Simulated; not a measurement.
**Ag wire along [100], 9 atoms a period: bands by functional and under strain**

Aim: is the Ag wire along [100], 9 atoms a period a metal or a semiconductor?

Calculated with an electronic-structure code; DFT PBE, plane waves, PAW; relaxation of a wire's period, in the first sound run; inputs show where later runs differ.

## 1. Set-up

The cell holds 9 atoms: 9 Ag. Cell: a = 10.950 Å, b = 10.950 Å, c = 4.150 Å, α = 90.0°, β = 90.0°, γ = 90.0°. Vacuum lies along a and b. The structure's axis is c.

## 2. Relaxation of atoms and period

Band widths follow the bond lengths, so the wire is relaxed first. The atoms and the third cell vector are free; the box across stays fixed as vacuum. A Fermi-Dirac smearing is set since the result may be a metal. The pressure printed is a third of the stress's trace over the whole box, vacuum included; only the stress along the axis is relaxed.

input.yaml

```yaml
crystal:
  lattice:
    - [10.95, 0.0, 0.0]
    - [0.0, 10.95, 0.0]
    - [0.0, 0.0, 4.15]
  atoms:
    - { symbol: Ag, position: [0.310502283, 0.310502283, 0.0] }
    - { symbol: Ag, position: [0.310502283, 0.689497717, 0.0] }
    - { symbol: Ag, position: [0.5, 0.5, 0.0] }
    - { symbol: Ag, position: [0.689497717, 0.310502283, 0.0] }
    - { symbol: Ag, position: [0.689497717, 0.689497717, 0.0] }
    - { symbol: Ag, position: [0.310502283, 0.5, 0.5] }
    - { symbol: Ag, position: [0.5, 0.310502283, 0.5] }
    - { symbol: Ag, position: [0.5, 0.689497717, 0.5] }
    - { symbol: Ag, position: [0.689497717, 0.5, 0.5] }
kpoints:
  mp_grid: { grid: [1, 1, 20] }
scf:
  occupations: { method: fermi_dirac, width: 0.05 }
hamiltonian:
  xc: pbe
relax:
  cell: { fix: [a, b, alpha, beta, gamma] }
  max_steps: 60
```

Launch:

```console
$ dft run input.yaml --threads 8 --pin off --max-ram 16384MiB --backend cpu --events-out ev --progress --plain --runs-dir out
```

Numbers of over 12 decimals in the logs are rounded to 6 here.

Log:

```text
Engine: dft, aarch64-unknown-linux-gnu
Pseudopotentials: kind: paw
Pseudopotential: Ag, paw, valence charge 19, recommended cutoff 420 eV (normal), Ag.paw
Functional definition: PBE
  parameter kappa = 0.804
  parameter beta = 0.066725
  exchange = pbe_x(kappa = kappa, mu = beta*pi^2/3)
  correlation = pbe_c(beta = beta)
Crystal: 9 atoms, lattice volume = 497.595 Å³
Basis set: ecut = 420 eV, 9709 PW (Γ), exchange–correlation on 150×150×60 points (8 copies of the dense FFT grid, shifted against one another)
Bands: 103, of which v1, the nominal top of the filled ones, is band 86 counted from 1 (85 counted from 0)
Symmetry: 16 space group operations
Space group: P4/mmm (ITA 123), of the structure as read, at distance tolerance 7.9e-5 Å
k-points: 11 of 20
Non-local potential: Ag, projectors of the file, l = 0: 3, l = 1: 2, l = 2: 2, l = 3: 1
PAW form: soft (Blöchl's): semilocal exchange-correlation on the pseudo side does not see the compensation charge
PAW one-centre angular grid: Ag, 590 points (default); XC on 64 Gauss nodes
Initial density: superposition of atomic densities (neutral atoms: chi_scale 0, normalization atom), corrected by the library's trained network
Initial wavefunctions: pseudopotential atomic-orbital guess
Functional: x = pbe(κ = 0.804, μ = 0.219515), c = pbe(β = 0.066725)
SCF iter   1: F=—  HF=-68309.283551 eV  |F-HF|=—  |Δ(HF+E_count)|=         —  Δρ=2.02e-3  dr2=7.91e-2  ethr=1.77e-3  ⟨swp⟩=5.9  Hψ=4141  notcnv=0  defer=36
preconditioner: auto → LDOS  [metal: Δε(μ)=0.114 eV  Ē_g=7.492 eV  σ=0.050 eV  W_gap=0.47  n_scr=94 (ndim 8)  ℏωp=16.6 eV  f_vac=0.562  D(μ)=4.90/eV (n_scr^D=20)  β→1.0]
SCF iter   2: F=—  HF=-68309.280080 eV  |F-HF|=—  |Δ(HF+E_count)|=   3.47e-3  Δρ=1.55e-3  dr2=1.16e-2  ethr=4.63e-5  ⟨swp⟩=2.1  Hψ=1947  notcnv=0  defer=100
SCF iter   3: F=—  HF=-68309.278638 eV  |F-HF|=—  |Δ(HF+E_count)|=   1.44e-3  Δρ=1.06e-3  dr2=7.57e-3  ethr=6.80e-6  ⟨swp⟩=2.0  Hψ=1966  notcnv=0  defer=100
SCF iter   4: F=—  HF=-68309.277308 eV  |F-HF|=—  |Δ(HF+E_count)|=   1.33e-3  Δρ=3.20e-4  dr2=1.42e-3  ethr=4.43e-6  ⟨swp⟩=2.0  Hψ=1583  notcnv=0  defer=100
SCF iter   5: F=—  HF=-68309.277099 eV  |F-HF|=—  |Δ(HF+E_count)|=   2.09e-4  Δρ=6.81e-5  dr2=8.98e-5  ethr=8.29e-7  ⟨swp⟩=2.2  Hψ=1552  notcnv=0  defer=100
SCF iter   6: F=—  HF=-68309.276905 eV  |F-HF|=—  |Δ(HF+E_count)|=   1.95e-4  Δρ=1.79e-5  dr2=4.29e-6  ethr=5.25e-8  ⟨swp⟩=2.3  Hψ=1406  notcnv=0  defer=100
SCF iter   7: F=—  HF=-68309.276905 eV  |F-HF|=—  |Δ(HF+E_count)|=   4.06e-7  Δρ=1.36e-5  dr2=9.35e-7  ethr=2.51e-9  ⟨swp⟩=2.3  Hψ=1590  notcnv=0  defer=100
SCF iter   8: F=—  HF=-68309.276905 eV  |F-HF|=—  |Δ(HF+E_count)|=   1.90e-7  Δρ=4.97e-6  dr2=1.14e-7  ethr=5.47e-10  ⟨swp⟩=2.1  Hψ=1723  notcnv=0  defer=100
SCF iter   9: F=-68309.276905 eV  HF=-68309.276905 eV  |F-HF|=1.31e-9  |Δ(HF+E_count)|=   4.82e-9  Δρ=1.11e-6  dr2=8.72e-9  ethr=5.85e-11  ⟨swp⟩=4.0  Hψ=3607  notcnv=0
SCF 1 converged in 9 iterations: F = -68309.276905 eV  dr2 = 8.72e-9
  greatest PAW one-centre occupation: 1.000 electrons in one spin orbital (limit 2), on the Ag atom at site 2 (counted from 0), in its partial waves of l = 0
relax step   1: F+E_penalty+E_count = -68309.27690488 eV  Δ(F+E_penalty+E_count) = +0.000e0 eV  max|allowed force component| = 3.647e-1 eV/Å  Δτ_max = 0.0000 Å  P = -1.568 GPa  Ω = 497.595 Å³  fix = [a, b, alpha, beta, gamma]  reactions: a -1.070, b -1.070 GPa  (9 SCF iters, dr2 threshold 1.00e-7 eV, accepted)
Crystal: 9 atoms, lattice volume = 474.575 Å³
Basis set: ecut = 420 eV, 9293 PW (Γ), exchange–correlation on 150×150×60 points (8 copies of the dense FFT grid, shifted against one another)
Initial density: handed on by an earlier stage of this run
Initial wavefunctions: those handed on with the density
iter 1 solved again at ethr=4.58e-5 eV; its pass at ethr=3.10e-3 eV (dr2=7.83e-2 eV) is discarded
SCF iter   1: F=—  HF=-68309.621316 eV  |F-HF|=—  |Δ(HF+E_count)|=         —  Δρ=3.82e-3  dr2=7.83e-2  ethr=4.58e-5  ⟨swp⟩=3.4  Hψ=5365  notcnv=0
preconditioner: auto → LDOS  [metal: Δε(μ)=0.073 eV  Ē_g=7.759 eV  σ=0.050 eV  W_gap=0.31  n_scr=98 (ndim 8)  ℏωp=17.0 eV  f_vac=0.571  D(μ)=4.66/eV (n_scr^D=20)  β→1.0]
SCF iter   2: F=—  HF=-68309.635597 eV  |F-HF|=—  |Δ(HF+E_count)|=   1.43e-2  Δρ=5.55e-3  dr2=1.19e-1  ethr=4.58e-5  ⟨swp⟩=2.0  Hψ=2210  notcnv=0
SCF iter   3: F=—  HF=-68309.601328 eV  |F-HF|=—  |Δ(HF+E_count)|=   3.43e-2  Δρ=9.86e-4  dr2=3.25e-3  ethr=4.58e-5  ⟨swp⟩=2.0  Hψ=1903  notcnv=0  defer=73
SCF iter   4: F=—  HF=-68309.600721 eV  |F-HF|=—  |Δ(HF+E_count)|=   6.07e-4  Δρ=2.02e-4  dr2=1.98e-4  ethr=1.90e-6  ⟨swp⟩=2.0  Hψ=2089  notcnv=0  defer=85
SCF iter   5: F=—  HF=-68309.600484 eV  |F-HF|=—  |Δ(HF+E_count)|=   2.37e-4  Δρ=8.66e-5  dr2=4.30e-5  ethr=1.16e-7  ⟨swp⟩=2.0  Hψ=1976  notcnv=0  defer=85
SCF iter   6: F=—  HF=-68309.600480 eV  |F-HF|=—  |Δ(HF+E_count)|=   3.68e-6  Δρ=3.25e-5  dr2=7.98e-6  ethr=2.52e-8  ⟨swp⟩=2.0  Hψ=1574  notcnv=0  defer=85
SCF iter   7: F=-68309.600480 eV  HF=-68309.600480 eV  |F-HF|=8.50e-8  |Δ(HF+E_count)|=   6.11e-7  Δρ=1.08e-5  dr2=8.27e-7  ethr=5.26e-10  ⟨swp⟩=3.2  Hψ=4234  notcnv=0
SCF 2 converged in 7 iterations: F = -68309.600480 eV  dr2 = 8.27e-7
relax step   2: F+E_penalty+E_count = -68309.60047968 eV  Δ(F+E_penalty+E_count) = -3.236e-1 eV  max|allowed force component| = 2.678e-1 eV/Å  Δτ_max = 0.0987 Å  P = +0.232 GPa  Ω = 474.575 Å³  energy of the carried Pulay correction = +3.338e-3 eV  fix = [a, b, alpha, beta, gamma]  reactions: a +0.573, b +0.573 GPa  (7 SCF iters, dr2 threshold 9.00e-7 eV, accepted)
Crystal: 9 atoms, lattice volume = 457.613 Å³
Basis set: ecut = 420 eV, 8989 PW (Γ), exchange–correlation on 150×150×60 points (8 copies of the dense FFT grid, shifted against one another)
iter 1 solved again at ethr=1.37e-5 eV; its pass at ethr=3.10e-3 eV (dr2=2.34e-2 eV) is discarded
SCF iter   1: F=—  HF=-68309.737856 eV  |F-HF|=—  |Δ(HF+E_count)|=         —  Δρ=2.30e-3  dr2=2.24e-2  ethr=1.37e-5  ⟨swp⟩=3.2  Hψ=5354  notcnv=0
preconditioner: auto → LDOS  [insulator: Δε(μ)=0.134 eV  Ē_g=7.878 eV  σ=0.050 eV  W_gap=0.56  n_scr=98 (ndim 8)  ℏωp=17.3 eV  f_vac=0.559  D(μ)=3.43/eV (n_scr^D=12)  ε∞_Penn≈5.8  β→1.0]
SCF iter   2: F=—  HF=-68309.737478 eV  |F-HF|=—  |Δ(HF+E_count)|=   3.77e-4  Δρ=1.89e-3  dr2=2.15e-2  ethr=1.31e-5  ⟨swp⟩=2.0  Hψ=2134  notcnv=0
SCF iter   3: F=—  HF=-68309.732394 eV  |F-HF|=—  |Δ(HF+E_count)|=   5.08e-3  Δρ=5.47e-4  dr2=1.50e-3  ethr=1.26e-5  ⟨swp⟩=2.0  Hψ=1866  notcnv=0
[...]
relax step   6: F+E_penalty+E_count = -68310.45059543 eV  Δ(F+E_penalty+E_count) = -2.639e-1 eV  max|allowed force component| = 1.430e-1 eV/Å  Δτ_max = 0.1020 Å  P = +0.023 GPa  Ω = 385.015 Å³  energy of the carried Pulay correction = +1.822e-2 eV  fix = [a, b, alpha, beta, gamma]  reactions: a +0.646, b +0.646 GPa  (7 SCF iters, dr2 threshold 9.00e-7 eV, accepted)
relax step   7: F+E_penalty+E_count = -68310.70683509 eV  Δ(F+E_penalty+E_count) = -2.562e-1 eV  max|allowed force component| = 1.466e-1 eV/Å  Δτ_max = 0.1059 Å  P = +0.367 GPa  Ω = 361.238 Å³  energy of the carried Pulay correction = +2.278e-2 eV  fix = [a, b, alpha, beta, gamma]  reactions: a +0.685, b +0.685 GPa  (7 SCF iters, dr2 threshold 9.00e-7 eV, accepted)
relax step   8: F+E_penalty+E_count = -68310.81761967 eV  Δ(F+E_penalty+E_count) = -1.108e-1 eV  max|allowed force component| = 1.497e-1 eV/Å  Δτ_max = 0.1882 Å  P = +0.234 GPa  Ω = 337.373 Å³  energy of the carried Pulay correction = +2.766e-2 eV  fix = [a, b, alpha, beta, gamma]  reactions: a -0.145, b -0.145 GPa  (8 SCF iters, dr2 threshold 9.00e-7 eV, accepted)
relax step   9: F+E_penalty+E_count = -68310.83409651 eV  Δ(F+E_penalty+E_count) = -1.648e-2 eV  max|allowed force component| = 7.853e-2 eV/Å  Δτ_max = 0.0606 Å  P = -0.263 GPa  Ω = 345.904 Å³  energy of the carried Pulay correction = +2.588e-2 eV  fix = [a, b, alpha, beta, gamma]  reactions: a -0.126, b -0.126 GPa  (7 SCF iters, dr2 threshold 9.00e-7 eV, accepted)
relax step  10: F+E_penalty+E_count = -68310.85169582 eV  Δ(F+E_penalty+E_count) = -1.760e-2 eV  max|allowed force component| = 3.876e-2 eV/Å  Δτ_max = 0.0992 Å  P = -0.372 GPa  Ω = 342.130 Å³  energy of the carried Pulay correction = +2.666e-2 eV  fix = [a, b, alpha, beta, gamma]  reactions: a -0.421, b -0.421 GPa  (7 SCF iters, dr2 threshold 7.17e-7 eV, accepted)
relax step  11: F+E_penalty+E_count = -68310.85519991 eV  Δ(F+E_penalty+E_count) = -3.504e-3 eV  max|allowed force component| = 6.231e-3 eV/Å  Δτ_max = 0.0226 Å  P = -0.221 GPa  Ω = 341.082 Å³  energy of the carried Pulay correction = +2.688e-2 eV  fix = [a, b, alpha, beta, gamma]  reactions: a -0.337, b -0.337 GPa  (6 SCF iters, dr2 threshold 1.90e-7 eV, accepted)
Basis set: ecut = 420 eV, 6649 PW (Γ), exchange–correlation on 150×150×40 points (8 copies of the dense FFT grid, shifted against one another)
Initial wavefunctions: pseudopotential atomic-orbital guess (no wavefunctions were taken with the density)
iter 1 solved again at ethr=1.19e-7 eV; its pass at ethr=3.10e-3 eV (dr2=2.04e-4 eV) is discarded
SCF iter   1: F=—  HF=-68310.843878 eV  |F-HF|=—  |Δ(HF+E_count)|=         —  Δρ=3.58e-4  dr2=5.60e-5  ethr=1.19e-7  ⟨swp⟩=3.9  Hψ=7459  notcnv=0
preconditioner: auto → LDOS  [metal: Δε(μ)=0.084 eV  Ē_g=8.392 eV  σ=0.050 eV  W_gap=0.35  n_scr=74 (ndim 8)  ℏωp=20.0 eV  f_vac=0.452  D(μ)=4.06/eV (n_scr^D=20)  β→1.0]
SCF iter   2: F=—  HF=-68310.844101 eV  |F-HF|=—  |Δ(HF+E_count)|=   2.24e-4  Δρ=1.69e-4  dr2=6.98e-5  ethr=3.27e-8  ⟨swp⟩=2.0  Hψ=2075  notcnv=0
SCF iter   3: F=—  HF=-68310.844047 eV  |F-HF|=—  |Δ(HF+E_count)|=   5.42e-5  Δρ=8.45e-5  dr2=1.94e-5  ethr=3.27e-8  ⟨swp⟩=2.0  Hψ=2074  notcnv=0
SCF iter   4: F=—  HF=-68310.844039 eV  |F-HF|=—  |Δ(HF+E_count)|=   8.31e-6  Δρ=2.57e-5  dr2=1.75e-6  ethr=1.14e-8  ⟨swp⟩=2.0  Hψ=1566  notcnv=0
SCF iter   5: F=—  HF=-68310.843513 eV  |F-HF|=—  |Δ(HF+E_count)|=   5.26e-4  Δρ=5.27e-6  dr2=8.48e-8  ethr=1.02e-9  ⟨swp⟩=2.0  Hψ=1654  notcnv=0
SCF iter   6: F=—  HF=-68310.843513 eV  |F-HF|=—  |Δ(HF+E_count)|=   1.72e-8  Δρ=6.51e-7  dr2=4.11e-9  ethr=4.96e-11  ⟨swp⟩=2.0  Hψ=2067  notcnv=0
SCF iter   7: F=—  HF=-68310.843513 eV  |F-HF|=—  |Δ(HF+E_count)|=  4.66e-10  Δρ=3.00e-7  dr2=7.09e-10  ethr=2.40e-12  ⟨swp⟩=2.0  Hψ=1648  notcnv=0
SCF iter   8: F=-68310.843513 eV  HF=-68310.843513 eV  |F-HF|=5.82e-11  |Δ(HF+E_count)|=  7.28e-11  Δρ=1.22e-7  dr2=6.85e-11  ethr=1.00e-12  ⟨swp⟩=3.4  Hψ=3935  notcnv=0
SCF 12 converged in 8 iterations: F = -68310.843513 eV  dr2 = 6.85e-11
relax step  12: F+E_penalty+E_count = -68310.84351273 eV  Δ(F+E_penalty+E_count) = +1.169e-2 eV  max|allowed force component| = 6.325e-3 eV/Å  Δτ_max = 0.0000 Å  P = -0.237 GPa  Ω = 341.082 Å³  fix = [a, b, alpha, beta, gamma]  reactions: a -0.345, b -0.345 GPa  stress off target by 2.04e-2 GPa on what of the cell is left free  SCF on the basis re-selected at this cell (its energy is not comparable with the rows above)  (8 SCF iters)
basis re-selected at this cell: Δ(F+E_penalty+E_count) = +1.169e-2 eV, ΔP = -0.015 GPa vs the last step (what re-selecting the basis moved, of the pressure what is left beyond the Pulay correction that the steps carried, after the strain that the cell walked since its last selection, with what the two solves' SCF thresholds leave and, on support functions, any second-order correction that the steps lacked; it is no measure of the basis error at this ecutwfc). The dense FFT grid was sized anew with the basis: this SCF ran on 75×75×20 points, the steps before it on 75×75×30, so part of this shift can come from that change (see relax.cell in the input reference). [rest of the remark cut]
SCF converged after 8 iterations
Free energy (F): -68310.843513 eV
Harris-Foulkes:  -68310.843513 eV  (|F-HF|=5.82e-11)
Internal energy: -68310.811476 eV  (E = F + TS)
E sigma→0 (E₀):  -68310.827494 eV
Entropy (-TS):   -0.032037 eV (-3.560 meV/atom)
Fermi energy:    5.452964 eV
--- Per-component energies (eV) ---
  E_band       = -4086.388124
  E_kinetic    = 4746.007348
  E_local      = -62223.473412  (includes V_loc(G=0)·N_el)
  E_nonlocal   = 725.228022
  E_hartree    = 29242.650796
  E_xc         = -1656.195380
  E_vxc        = -2102.999002  (∫ρ·V_xc dr)
  E_paw        = -35125.179963  (= ΣΔE_a)
  E_vpaw       = -3716.457611  (= ΣTr[D̂ρ^β])
  E_aug_tail   = 0.002789  (compensation charges beyond the density's cutoff)
  E_ewald      = -4019.851676
  E_smearing   = -0.032037  (= −TS)
  E_closure    = -0.000000  (closes the sum)
  Σ components = -68310.843513   (vs F -68310.843513, Δ=0.00e0)
--- Forces (eV/Å), atoms counted from 1 ---
  atom   1  Ag    -0.00632467    -0.00632467     0.00000000
  atom   2  Ag    -0.00632467     0.00632467     0.00000000
  atom   3  Ag     0.00000000     0.00000000     0.00000000
  atom   4  Ag     0.00632467    -0.00632467     0.00000000
  atom   5  Ag     0.00632467     0.00632467     0.00000000
  atom   6  Ag     0.00491555     0.00000000     0.00000000
  atom   7  Ag     0.00000000     0.00491555     0.00000000
  atom   8  Ag     0.00000000    -0.00491555     0.00000000
  atom   9  Ag    -0.00491555     0.00000000     0.00000000
  max |Σ_I F_I| component: 6.94e-18 eV/Å
--- Stress (GPa, compression-positive) ---
       -0.344674       0.000000       0.000000
        0.000000      -0.344674       0.000000
        0.000000       0.000000      -0.020371
  P = ⅓ Tr σ = -0.2366 GPa (-2.366 kbar)
--- Relaxed structure (11 steps of the walk, 11 accepted, 1 SCFs on fresh bases) ---
  F+E_penalty+E_count = -68310.84351273 eV   max|allowed force component| = 6.325e-3 eV/Å   (the final SCF, on the basis selected at the relaxed cell)
  cell:  # Å, volume = 341.0818 Å³
    - [10.95, 0.0, 0.0]
    - [0.0, 10.95, 0.0]
    - [0.0, 0.0, 2.844659]
  atoms:
    - { symbol: Ag, position: [0.279028, 0.279028, 0.0] }
    - { symbol: Ag, position: [0.279028, 0.720972, 0.0] }
    - { symbol: Ag, position: [0.500000, 0.500000, 0.0] }
    - { symbol: Ag, position: [0.720972, 0.279028, 0.0] }
    - { symbol: Ag, position: [0.720972, 0.720972, 0.0] }
    - { symbol: Ag, position: [0.263073, 0.500000, 0.500000] }
    - { symbol: Ag, position: [0.500000, 0.263073, 0.500000] }
    - { symbol: Ag, position: [0.500000, 0.736927, 0.500000] }
    - { symbol: Ag, position: [0.736927, 0.500000, 0.500000] }
```

Elapsed: 55 s, on 8 threads of Arm Neoverse V1, shared host; peak memory 2.1 GiB; 7.1 min of CPU time.

The steps of the relaxation:

```
step  energy less that of the first step (eV)  largest force component (eV/Å)  pressure (GPa)  volume (Å³)
   1                                   0.0000                          0.3647           -1.57       497.60
   2                                  -0.3236                          0.2678            0.23       474.57
   3                                  -0.4550                          0.1335            0.12       457.61
   4                                  -0.6487                          0.1129            0.00       433.18
   5                                  -0.9098                          0.1111           -0.11       409.05
   6                                  -1.1737                          0.1430            0.02       385.02
   7                                  -1.4299                          0.1466            0.37       361.24
   8                                  -1.5407                          0.1497            0.23       337.37
   9                                  -1.5572                          0.0785           -0.26       345.90
  10                                  -1.5748                          0.0388           -0.37       342.13
  11                                  -1.5783                          0.0062           -0.22       341.08
 12*                                  -1.5666                          0.0063           -0.24       341.08
```

Relaxation steps marked * repeat the geometry before them on a plane-wave basis chosen anew for their cell, so energy and pressure can jump there.

The run keeps the 16 symmetry operations that it works with, so distortions that break them were not tested.

```
cell as run  before  after   change
      c (Å)   4.150  2.845  -31.5 %
```

The atoms that moved most (Å, along periodic axes as changes of fractional coordinates times the final cell, across vacuum about the mean position):

```
atom      dx      dy     dz  length
 Ag7   0.000  -0.519  0.000   0.519
 Ag8   0.000   0.519  0.000   0.519
 Ag6  -0.519   0.000  0.000   0.519
 Ag9   0.519   0.000  0.000   0.519
 Ag1  -0.345  -0.345  0.000   0.487
 Ag2  -0.345   0.345  0.000   0.487
 Ag4   0.345  -0.345  0.000   0.487
 Ag5   0.345   0.345  0.000   0.487
```

Numbers from this step:

```
energy at zero smearing    : -68310.8275 eV
cell length along the wire : 2.845 Å
```

The cell's length comes to 2.845 Å with spin left out. That is -31 % against the start, more than a small adjustment. 9 contacts a cell pass between under 1.1 and over 1.27 times the sum of covalent radii, so the wire has rearranged from the shape that names it.

(Continued in part 2 of 4.)

[Logs are printed without paths, hosts, clocks, repeated set-up lines and the standing remarks that a program may print on its own settings, such as how far it seeks lower states.]

[Hosts, paths, dates, database ids (printed as entryN), source tags and the programs' standing remarks are cut or masked in the printed files.]
